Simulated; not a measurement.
# AlCl3 monolayer in a perpendicular field

What dipole does a perpendicular field induce in the AlCl3 monolayer, and does the gap follow? A positive field points along +c.

Program: an electronic-structure code. Level of theory: plane-wave DFT, PBE-D3(BJ), built-in PAW. Results are calculated unless marked as measured.

**1. The starting structure**

The cell holds 8 atoms: 6 Cl and 2 Al. Cell: a = 5.563 Å, b = 5.563 Å, c = 36.037 Å, α = 90.0°, β = 90.0°, γ = 120.0°. Vacuum lies along c.

**2. Relaxing the slab**

The starting cell is a guess, so the in-plane lattice and the atoms are relaxed first, with the slab cut off from its images along the normal.

Contents of input.yaml:

```yaml
crystal:
  lattice:
    - [5.56325, 0.0, 0.0]
    - [-2.781625, 4.8179158276, 0.0]
    - [0.0, 0.0, 36.0368419994]
  atoms:
    - { symbol: Cl, position: [0.64, 0.0, 0.4648021045] }
    - { symbol: Cl, position: [0.0, 0.64, 0.4648021045] }
    - { symbol: Cl, position: [0.36, 0.36, 0.4648021045] }
    - { symbol: Al, position: [0.3333333333, 0.6666666667, 0.5] }
    - { symbol: Al, position: [0.6666666667, 0.3333333333, 0.5] }
    - { symbol: Cl, position: [0.36, 0.0, 0.5351978955] }
    - { symbol: Cl, position: [0.0, 0.36, 0.5351978955] }
    - { symbol: Cl, position: [0.64, 0.64, 0.5351978955] }
  periodic: [true, true, false]
kpoints:
  mp_grid: { grid: [6, 6, 1] }
hamiltonian:
  xc: pbe
  dispersion: d3bj
scf:
  occupations: { method: fermi_dirac, width: 0.05 }
  convergence: { dr2_threshold: 1.0e-09 }
relax:
  f_tol: 0.004
  max_steps: 90
  cell: {}
output:
  write_potential: true
  write_density: true
  volumetric_format: npy
```

Started as:

```bash
$ dft run input.yaml --threads 2 --pin off --max-ram 3072MiB --backend cpu --events-out ev --progress --plain --runs-dir out
```

Numbers of over 12 decimals in the logs are rounded to 6 here.

What it wrote:

```text
Warning: relax.cell: scf.convergence.dr2_threshold = 1e-9 eV is looser than the 5.08995194429e-10 eV advised for a relaxation that steers and ends on the stress (1e-10 eV for each atom of the cell: 8, times the square of relax.cell.stress_2d_tol = 0.05 N/m over 12.5 Å (the atoms' height at the walk's start and 5 Å past either face), 3.988e-2 GPa, over a crystal's default 0.05). What an SCF threshold leaves in a stress goes as its square root, and in the free energy as the threshold itself, and one threshold admits the most on a small cell: [figures from the program's tests cut] Set scf.convergence.dr2_threshold to 5.08995194429e-10 eV or tighter. [rest of the remark cut]
Engine: dft, x86_64-unknown-linux-gnu
Pseudopotentials: kind: paw
Pseudopotential: Cl, paw, valence charge 7, recommended cutoff 420 eV (normal), Cl.paw
Pseudopotential: Al, paw, valence charge 3, recommended cutoff 420 eV (normal), Al.paw
Functional definition: PBE
  parameter kappa = 0.804
  parameter beta = 0.066725
  exchange = pbe_x(kappa = kappa, mu = beta*pi^2/3)
  correlation = pbe_c(beta = beta)
Crystal: 8 atoms, lattice volume = 965.905 Å³
Basis set: ecut = 420 eV, 18901 PW (Γ), exchange–correlation on 80×80×486 points (8 copies of the dense FFT grid, shifted against one another)
Bands: 32, of which v1, the nominal top of the filled ones, is band 24 counted from 1 (23 counted from 0)
Symmetry: 12 space group operations
Space group: P-31m (ITA 162), of the structure as read, at distance tolerance 9.9e-5 Å
k-points: 7 of 36
Non-local potential: Cl, projectors of the file, l = 0: 2, l = 1: 2, l = 2: 2
Non-local potential: Al, projectors of the file, l = 0: 2, l = 1: 2, l = 2: 1
PAW form: soft (Blöchl's): semilocal exchange-correlation on the pseudo side does not see the compensation charge
PAW one-centre angular grid: Cl, 110 points (default); XC on 64 Gauss nodes
PAW one-centre angular grid: Al, 110 points (default); XC on 64 Gauss nodes
Initial density: superposition of atomic densities (neutral atoms: chi_scale 0, normalization atom), corrected by the library's trained network
Initial wavefunctions: pseudopotential atomic-orbital guess
Functional: x = pbe(κ = 0.804, μ = 0.219515), c = pbe(β = 0.066725)
SCF iter   1: F=—  HF=-7563.962724 eV  |F-HF|=—  |Δ(HF+E_count)|=         —  Δρ=5.71e-4  dr2=1.90e-3  ethr=1.77e-3  ⟨swp⟩=18.0  Hψ=2089  notcnv=0  defer=2
preconditioner: auto → Resta (q_TF=auto, 1.654 Å⁻¹)  ε∞=1.4  [insulator: Δε(μ)=6.161 eV  Ē_g=12.989 eV  σ=0.050 eV  W_gap=1.00  n_scr=84 (ndim 8)  ℏωp=8.3 eV  f_vac=0.814  D(μ)=0.00/eV (n_scr^D=0)  ε∞_Penn≈1.4  vacuum switching on, ρ_ref=1.2e-2 e/Å³]
SCF iter   2: F=—  HF=-7563.957355 eV  |F-HF|=—  |Δ(HF+E_count)|=   5.37e-3  Δρ=2.82e-4  dr2=4.29e-4  ethr=3.96e-6  ⟨swp⟩=3.9  Hψ=721  notcnv=0  defer=12
SCF iter   3: F=—  HF=-7563.957515 eV  |F-HF|=—  |Δ(HF+E_count)|=   1.60e-4  Δρ=6.15e-5  dr2=7.18e-5  ethr=8.93e-7  ⟨swp⟩=2.4  Hψ=466  notcnv=0  defer=12
SCF iter   4: F=—  HF=-7563.957495 eV  |F-HF|=—  |Δ(HF+E_count)|=   2.04e-5  Δρ=2.59e-5  dr2=7.18e-6  ethr=1.50e-7  ⟨swp⟩=2.7  Hψ=427  notcnv=0  defer=12
SCF iter   5: F=—  HF=-7563.957507 eV  |F-HF|=—  |Δ(HF+E_count)|=   1.25e-5  Δρ=9.75e-6  dr2=6.45e-7  ethr=1.50e-8  ⟨swp⟩=2.4  Hψ=383  notcnv=0  defer=12
SCF iter   6: F=—  HF=-7563.957738 eV  |F-HF|=—  |Δ(HF+E_count)|=   2.30e-4  Δρ=1.75e-6  dr2=2.93e-8  ethr=1.34e-9  ⟨swp⟩=3.1  Hψ=504  notcnv=0  defer=20
SCF iter   7: F=—  HF=-7563.957738 eV  |F-HF|=—  |Δ(HF+E_count)|=   1.70e-8  Δρ=3.56e-7  dr2=1.43e-9  ethr=6.09e-11  ⟨swp⟩=3.3  Hψ=494  notcnv=0  defer=20
SCF iter   8: F=-7563.957738 eV  HF=-7563.957738 eV  |F-HF|=1.31e-9  |Δ(HF+E_count)|=   9.24e-9  Δρ=7.26e-8  dr2=4.77e-11  ethr=2.08e-12  ⟨swp⟩=10.4  Hψ=1694  notcnv=0
SCF 1 converged in 8 iterations: F = -7563.957738 eV  dr2 = 4.77e-11
  greatest PAW one-centre occupation: 0.913 electrons in one spin orbital (limit 2), on the Cl atom at site 7 (counted from 0), in its partial waves of l = 0
relax step   1: F+E_penalty+E_count = -7563.95773762 eV  Δ(F+E_penalty+E_count) = +0.000e0 eV  max|allowed force component| = 1.747e0 eV/Å  Δτ_max = 0.0000 Å  P = +9.986 N/m  Ω = 965.905 Å³  fix = [c, alpha, beta]  reactions: c +0.000 N/m  (8 SCF iters, accepted)
Crystal: 8 atoms, lattice volume = 1030.693 Å³
Basis set: ecut = 420 eV, 20269 PW (Γ), exchange–correlation on 80×80×486 points (8 copies of the dense FFT grid, shifted against one another)
Initial density: handed on by an earlier stage of this run
Initial wavefunctions: those handed on with the density
iter 1 solved again at ethr=4.92e-4 eV; its pass at ethr=3.10e-3 eV (dr2=2.36e-1 eV) is discarded
SCF iter   1: F=—  HF=-7565.183583 eV  |F-HF|=—  |Δ(HF+E_count)|=         —  Δρ=2.96e-3  dr2=2.30e-1  ethr=4.92e-4  ⟨swp⟩=2.4  Hψ=1723  notcnv=0
preconditioner: auto → Resta (q_TF=auto, 1.636 Å⁻¹)  ε∞=1.4  [insulator: Δε(μ)=5.892 eV  Ē_g=12.531 eV  σ=0.050 eV  W_gap=1.00  n_scr=84 (ndim 8)  ℏωp=8.0 eV  f_vac=0.815  D(μ)=0.00/eV (n_scr^D=0)  ε∞_Penn≈1.4  vacuum switching on, ρ_ref=1.1e-2 e/Å³]
SCF iter   2: F=—  HF=-7565.116577 eV  |F-HF|=—  |Δ(HF+E_count)|=   6.70e-2  Δρ=1.11e-3  dr2=1.93e-2  ethr=4.80e-4  ⟨swp⟩=4.3  Hψ=589  notcnv=0  defer=5
SCF iter   3: F=—  HF=-7565.111410 eV  |F-HF|=—  |Δ(HF+E_count)|=   5.17e-3  Δρ=4.69e-4  dr2=1.64e-3  ethr=4.01e-5  ⟨swp⟩=2.3  Hψ=430  notcnv=0  defer=8
SCF iter   4: F=—  HF=-7565.111237 eV  |F-HF|=—  |Δ(HF+E_count)|=   1.73e-4  Δρ=1.34e-4  dr2=1.66e-4  ethr=3.41e-6  ⟨swp⟩=3.3  Hψ=510  notcnv=0  defer=8
SCF iter   5: F=—  HF=-7565.111249 eV  |F-HF|=—  |Δ(HF+E_count)|=   1.20e-5  Δρ=2.87e-5  dr2=6.53e-6  ethr=3.45e-7  ⟨swp⟩=2.6  Hψ=415  notcnv=0  defer=8
SCF iter   6: F=—  HF=-7565.111177 eV  |F-HF|=—  |Δ(HF+E_count)|=   7.22e-5  Δρ=6.64e-6  dr2=2.58e-7  ethr=1.36e-8  ⟨swp⟩=2.4  Hψ=418  notcnv=0  defer=8
SCF iter   7: F=—  HF=-7565.111408 eV  |F-HF|=—  |Δ(HF+E_count)|=   2.32e-4  Δρ=1.06e-6  dr2=1.02e-8  ethr=5.38e-10  ⟨swp⟩=3.4  Hψ=528  notcnv=0  defer=8
SCF iter   8: F=-7565.111408 eV  HF=-7565.111408 eV  |F-HF|=4.29e-10  |Δ(HF+E_count)|=   1.17e-8  Δρ=1.72e-7  dr2=2.90e-10  ethr=2.08e-12  ⟨swp⟩=11.1  Hψ=1843  notcnv=0
SCF 2 converged in 8 iterations: F = -7565.111408 eV  dr2 = 2.90e-10
  greatest PAW one-centre occupation: 0.911 electrons in one spin orbital (limit 2), on the Cl atom at site 7 (counted from 0), in its partial waves of l = 0
[...]
SCF iter   6: F=—  HF=-7565.340427 eV  |F-HF|=—  |Δ(HF+E_count)|=   2.37e-4  Δρ=2.68e-6  dr2=6.91e-8  ethr=4.19e-9  ⟨swp⟩=2.3  Hψ=380  notcnv=0  defer=6
SCF iter   7: F=—  HF=-7565.340427 eV  |F-HF|=—  |Δ(HF+E_count)|=   6.54e-8  Δρ=5.78e-7  dr2=2.29e-9  ethr=1.44e-10  ⟨swp⟩=3.0  Hψ=466  notcnv=0  defer=6
SCF iter   8: F=-7565.340427 eV  HF=-7565.340427 eV  |F-HF|=2.31e-10  |Δ(HF+E_count)|=   5.34e-9  Δρ=7.88e-8  dr2=6.72e-11  ethr=2.08e-12  ⟨swp⟩=9.9  Hψ=1643  notcnv=0
SCF 3 converged in 8 iterations: F = -7565.340427 eV  dr2 = 6.72e-11
  greatest PAW one-centre occupation: 0.910 electrons in one spin orbital (limit 2), on the Cl atom at site 7 (counted from 0), in its partial waves of l = 0
relax step   3: F+E_penalty+E_count = -7565.34042748 eV  Δ(F+E_penalty+E_count) = -2.290e-1 eV  max|allowed force component| = 1.683e-1 eV/Å  Δτ_max = 0.0150 Å  P = +0.753 N/m  Ω = 1087.214 Å³  energy of the carried Pulay correction = -1.619e-3 eV  fix = [c, alpha, beta]  reactions: c +0.000 N/m  (8 SCF iters, accepted)
[...]
relax step   4: F+E_penalty+E_count = -7565.35175143 eV  Δ(F+E_penalty+E_count) = -1.132e-2 eV  max|allowed force component| = 7.335e-2 eV/Å  Δτ_max = 0.0299 Å  P = +0.024 N/m  Ω = 1103.386 Å³  energy of the carried Pulay correction = -1.820e-3 eV  fix = [c, alpha, beta]  reactions: c +0.000 N/m  (7 SCF iters, accepted)
[...]
relax step   5: F+E_penalty+E_count = -7565.35504801 eV  Δ(F+E_penalty+E_count) = -3.297e-3 eV  max|allowed force component| = 3.534e-3 eV/Å  Δτ_max = 0.0166 Å  P = -0.043 N/m  Ω = 1105.138 Å³  energy of the carried Pulay correction = -1.842e-3 eV  fix = [c, alpha, beta]  reactions: c -0.000 N/m  (6 SCF iters, accepted)
Initial wavefunctions: pseudopotential atomic-orbital guess (no wavefunctions were taken with the density)
iter 1 solved again at ethr=8.02e-7 eV; its pass at ethr=3.10e-3 eV (dr2=3.85e-4 eV) is discarded
SCF iter   1: F=—  HF=-7565.359293 eV  |F-HF|=—  |Δ(HF+E_count)|=         —  Δρ=5.22e-5  dr2=3.38e-6  ethr=8.02e-7  ⟨swp⟩=6.3  Hψ=2855  notcnv=0
preconditioner: auto → Resta (q_TF=auto, 1.618 Å⁻¹)  ε∞=1.4  [insulator: Δε(μ)=5.525 eV  Ē_g=12.246 eV  σ=0.050 eV  W_gap=1.00  n_scr=96 (ndim 8)  ℏωp=7.7 eV  f_vac=0.814  D(μ)=0.00/eV (n_scr^D=0)  ε∞_Penn≈1.4  vacuum switching on, ρ_ref=1.1e-2 e/Å³]
SCF iter   2: F=—  HF=-7565.359791 eV  |F-HF|=—  |Δ(HF+E_count)|=   4.98e-4  Δρ=2.63e-5  dr2=7.77e-7  ethr=7.03e-9  ⟨swp⟩=3.1  Hψ=515  notcnv=0
SCF iter   3: F=—  HF=-7565.359969 eV  |F-HF|=—  |Δ(HF+E_count)|=   1.78e-4  Δρ=3.60e-6  dr2=1.29e-7  ethr=1.62e-9  ⟨swp⟩=2.3  Hψ=465  notcnv=0  defer=1
SCF iter   4: F=—  HF=-7565.359975 eV  |F-HF|=—  |Δ(HF+E_count)|=   5.40e-6  Δρ=7.47e-7  dr2=3.55e-9  ethr=2.69e-10  ⟨swp⟩=3.1  Hψ=447  notcnv=0  defer=1
iter 5 met the thresholds in force, and the SCF goes on: an eigenvalue changes by 1.49 meV, over its tolerance of 1.01 meV (output.eigenvalues, Limitations)
SCF iter   5: F=-7565.359975 eV  HF=-7565.359975 eV  |F-HF|=1.29e-8  |Δ(HF+E_count)|=   2.47e-7  Δρ=1.31e-7  dr2=8.38e-11  ethr=2.08e-12  ⟨swp⟩=23.7  Hψ=2218  notcnv=0
iter 6 met the thresholds in force, and the SCF goes on: an eigenvalue changes by 1.03 meV, over its tolerance of 1.00 meV (output.eigenvalues, Limitations)
SCF iter   6: F=-7565.359975 eV  HF=-7565.359975 eV  |F-HF|=5.00e-9  |Δ(HF+E_count)|=   7.93e-9  Δρ=2.92e-8  dr2=7.71e-12  ethr=1.00e-12  ⟨swp⟩=6.3  Hψ=1318  notcnv=0
Mixer restart at iter 6: flushing history
SCF iter   7: F=-7565.359975 eV  HF=-7565.359975 eV  |F-HF|=2.46e-11  |Δ(HF+E_count)|=   5.00e-9  Δρ=2.11e-8  dr2=9.75e-12  ethr=1.00e-12  ⟨swp⟩=6.9  Hψ=1279  notcnv=0
SCF 6 converged in 7 iterations: F = -7565.359975 eV  dr2 = 9.75e-12
relax step   6: F+E_penalty+E_count = -7565.35997509 eV  Δ(F+E_penalty+E_count) = -4.927e-3 eV  max|allowed force component| = 3.771e-3 eV/Å  Δτ_max = 0.0000 Å  P = -0.013 N/m  Ω = 1105.138 Å³  fix = [c, alpha, beta]  reactions: c -0.000 N/m  stress off target by 1.27e-2 N/m on what of the cell is left free  SCF on the basis re-selected at this cell (its energy is not comparable with the rows above)  (7 SCF iters)
basis re-selected at this cell: Δ(F+E_penalty+E_count) = -4.927e-3 eV, ΔP = +0.030 N/m vs the last step (what re-selecting the basis moved, of the pressure what is left beyond the Pulay correction that the steps carried, after the strain that the cell walked since its last selection, with what the two solves' SCF thresholds leave and, on support functions, any second-order correction that the steps lacked; it is no m [...]
SCF converged after 7 iterations
an eigenvalue changed by more than its tolerance at an iteration that met the thresholds in force, so the SCF went on 2 times, its first undamped step at iteration 6: the last check found none over its tolerance
Free energy (F): -7565.359975 eV
Harris-Foulkes:  -7565.359975 eV  (|F-HF|=2.46e-11)
Internal energy: -7565.359975 eV  (E = F + TS)
E sigma→0 (E₀):  -7565.359975 eV
Fermi energy:    -5.128461 eV
--- Per-component energies (eV) ---
  E_band       = -605.436559
  E_kinetic    = 1018.832301
  E_local      = -52092.108329  (includes V_loc(G=0)·N_el)
  E_nonlocal   = 188.597474
  E_hartree    = 25529.668381
  E_xc         = -723.990493
  E_vxc        = -792.661192  (∫ρ·V_xc dr)
  E_paw        = -4889.419917  (= ΣΔE_a)
  E_vpaw       = 12.565854  (= ΣTr[D̂ρ^β])
  E_aug_tail   = 0.000539  (compensation charges beyond the density's cutoff)
  E_ewald      = 23404.314114
  E_disp       = -1.254045  (pairwise vdW)
  E_smearing   = -0.000000  (= −TS)
  E_closure    = -0.000000  (closes the sum)
  Σ components = -7565.359975   (vs F -7565.359975, Δ=0.00e0)
--- Forces (eV/Å), atoms counted from 1 ---
  atom   1  Cl    -0.00377091     0.00000000    -0.00294866
  atom   2  Cl     0.00188546    -0.00326571    -0.00294866
  atom   3  Cl     0.00188546     0.00326571    -0.00294866
  atom   4  Al     0.00000000    -0.00000000     0.00000000
  atom   5  Al     0.00000000     0.00000000    -0.00000000
  atom   6  Cl     0.00377091    -0.00000000     0.00294866
  atom   7  Cl    -0.00188546     0.00326571     0.00294866
  atom   8  Cl    -0.00188546    -0.00326571     0.00294866
  max |Σ_I F_I| component: 1.56e-17 eV/Å
--- 2D stress c σ (N/m, compression-positive) ---
       -0.012714       0.000000      -0.000000
        0.000000      -0.012714       0.000000
       -0.000000       0.000000      -0.000000
  P = ½ c Tr σ = -0.0127 N/m
--- Band table (eV; the first three rows and the last of 7) ---
  k-point 0: bands = [... 20 lower, -8.0540, -8.0540, -7.9577, -7.9577, -2.3235, -2.2350, -0.6894 (-0.6894°), -0.2641 (-0.2653°), ... 4 higher]
  k-point 1: bands = [... 20 lower, -8.3643, -8.1529, -8.0388, -7.9576, -2.2714, -2.0349, -0.4192 (-0.4192°), -0.3296 (-0.3297°), ... 4 higher]
  k-point 2: bands = [... 20 lower, -8.3751, -8.1690, -8.1029, -8.0223, -2.2810, -1.8205, -0.2224 (-0.2224°), -0.0650 (-0.0651°), ... 4 higher]
  k-point 6: bands = [... 20 lower, -8.4765, -8.1938, -7.9973, -7.9973, -2.2278, -2.2278, -0.2720, -0.2720, ... 4 higher]
  ° read free of the cell's end (the report's vacuum.weakly_bound_levels)
--- Relaxed structure (5 steps of the walk, 5 accepted, 1 SCFs on fresh bases) ---
  F+E_penalty+E_count = -7565.35997509 eV   max|allowed force component| = 3.771e-3 eV/Å   (the final SCF, on the basis selected at the relaxed cell)
  cell:  # Å, volume = 1105.1380 Å³
    - [5.950721, 0.0, 0]
    - [-2.975360, 5.153475, 0]
    - [0, 0, 36.0368419994]
  atoms:
    - { symbol: Cl, position: [0.642063, -1.3502130937291736e-19, 0.462963] }
    - { symbol: Cl, position: [-1.1102230246251565e-16, 0.642063, 0.462963] }
    - { symbol: Cl, position: [0.357937, 0.357937, 0.462963] }
    - { symbol: Al, position: [0.333333, 0.666667, 0.5] }
    - { symbol: Al, position: [0.666667, 0.333333, 0.5] }
    - { symbol: Cl, position: [0.357937, -1.3502130937291473e-19, 0.537037] }
    - { symbol: Cl, position: [-5.551115123125783e-17, 0.357937, 0.537037] }
    - { symbol: Cl, position: [0.642063, 0.642063, 0.537037] }
```

It took 22 s on 2 threads of AMD EPYC 9R45, shared host; peak memory 1.2 GiB; 43 s of CPU time.

The steps of the relaxation:

```
step  energy less that of the first step (eV)  largest force component (eV/Å)  volume (Å³)
   1                                   0.0000                          1.7466       965.91
   2                                  -1.1537                          0.5832      1030.69
   3                                  -1.3827                          0.1683      1087.21
   4                                  -1.3940                          0.0733      1103.39
   5                                  -1.3973                          0.0035      1105.14
  6*                                  -1.4022                          0.0038      1105.14
```

Relaxation steps marked * repeat the geometry before them on a plane-wave basis chosen anew for their cell, so energy and pressure can jump there.

The run keeps the 12 symmetry operations that it works with, so distortions that break them were not tested.

```
cell as run  before  after  change
      a (Å)   5.563  5.951  +7.0 %
      b (Å)   5.563  5.951  +7.0 %
```

The atoms that moved most (Å, along periodic axes as changes of fractional coordinates times the final cell, across vacuum about the mean position):

```
atom      dx      dy      dz  length
 Cl1   0.012   0.000  -0.066   0.067
 Cl3  -0.006  -0.011  -0.066   0.067
 Cl2  -0.006   0.011  -0.066   0.067
 Cl7   0.006  -0.011   0.066   0.067
 Cl8   0.006   0.011   0.066   0.067
 Cl6  -0.012   0.000   0.066   0.067
```

Numbers from this step:

```yaml
gap_on_the_k_mesh: 5.525 eV
```

The lattice constant a goes from 5.563 to 5.951 Å.

[end of part 1 of 3]

[Logs are printed without paths, hosts, clocks, repeated set-up lines and the standing remarks that a program may print on its own settings, such as how far it seeks lower states.]

[Hosts, paths, dates, database ids (printed as entryN), source tags and the programs' standing remarks are cut or masked in the printed files.]

[Maps of the electrostatic potential energy from the program leave out the sawtooth potential of an applied field or a dipole correction, so their vacuum need not be flat; planar profiles and work functions include it.]
